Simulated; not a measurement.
Records of electronic-structure calculations.

### 1T-FeBrI bilayer (AA) in a perpendicular field

The cell holds 6 atoms: 2 I, 2 Fe and 2 Br. Its edges and angles: a = 3.827 Å, b = 3.827 Å, c = 27.509 Å, α = 90.0°, β = 90.0°, γ = 120.0°. Regions: layer 1: 1T-FeBrI, 3 atoms (1 I, 1 Fe and 1 Br); layer 2: 1T-FeBrI, 3 atoms (1 I, 1 Fe and 1 Br). Vacuum lies along c.

```xyz
6
Lattice="3.8273 0.0000 0.0000 -1.9137 3.3146 0.0000 0.0000 0.0000 27.5091" Properties=species:S:1:pos:R:3
I     1.9137    1.1049    9.0000
Fe    0.0000    0.0000   10.6830
Br    0.0000    2.2097   12.1220
I     1.9137    1.1049   15.3877
Fe    0.0000    0.0000   17.0668
Br    0.0000    2.2097   18.5091
```

```
method                                        : plane-wave DFT, PBE-D3(BJ), built-in PAW (and 3 further levels or steps)
program                                       : unnamed code
settings of one run                           : cutoff 420 eV, 18×18×1 k-mesh, smearing width 0.02585 eV, collinear spin, 2 layers, stack 1T-FeBrI bilayer (AA), PAW set soft 2, starting moments 0.18 3.41 0.14 -0.18 -3.43 -0.15 μB
cost                                          : 11 runs, 34 min in all on 4 threads of Arm Neoverse V1, shared host (the runs of this entry)
notes                                         : The run is spin-polarised, with a total moment of -0.04 μB a cell (absolute 8.00). The program’s warnings: dispersion switch in reach and xc potential rough in thin density. There is no gap over 0.03 eV, with or without the field. Spin-orbit coupling is left out, which matters for the bands of elements this heavy.
gap without field                             : none
work function, upper face                     : 5.21 eV
step between the vacuum levels                : 0.447 eV
equivalent conductor thickness, atoms held    : 11.4 Å
equivalent conductor thickness, atoms relaxed : 11.5 Å
```

The induced dipole equals that of a perfect conductor 11.38 Å thick, while the outer atoms lie 9.51 Å apart. The two faces differ: the vacuum level above lies 0.45 eV higher than the one below.

[Logs are printed without paths, hosts, clocks, repeated set-up lines and the standing remarks that a program may print on its own settings, such as how far it seeks lower states.]

[Hosts, paths, dates, database ids (printed as entryN), source tags and the programs' standing remarks are cut or masked in the printed files.]

[Maps of the electrostatic potential energy from the program leave out the sawtooth potential of an applied field or a dipole correction, so their vacuum need not be flat; planar profiles and work functions include it.]
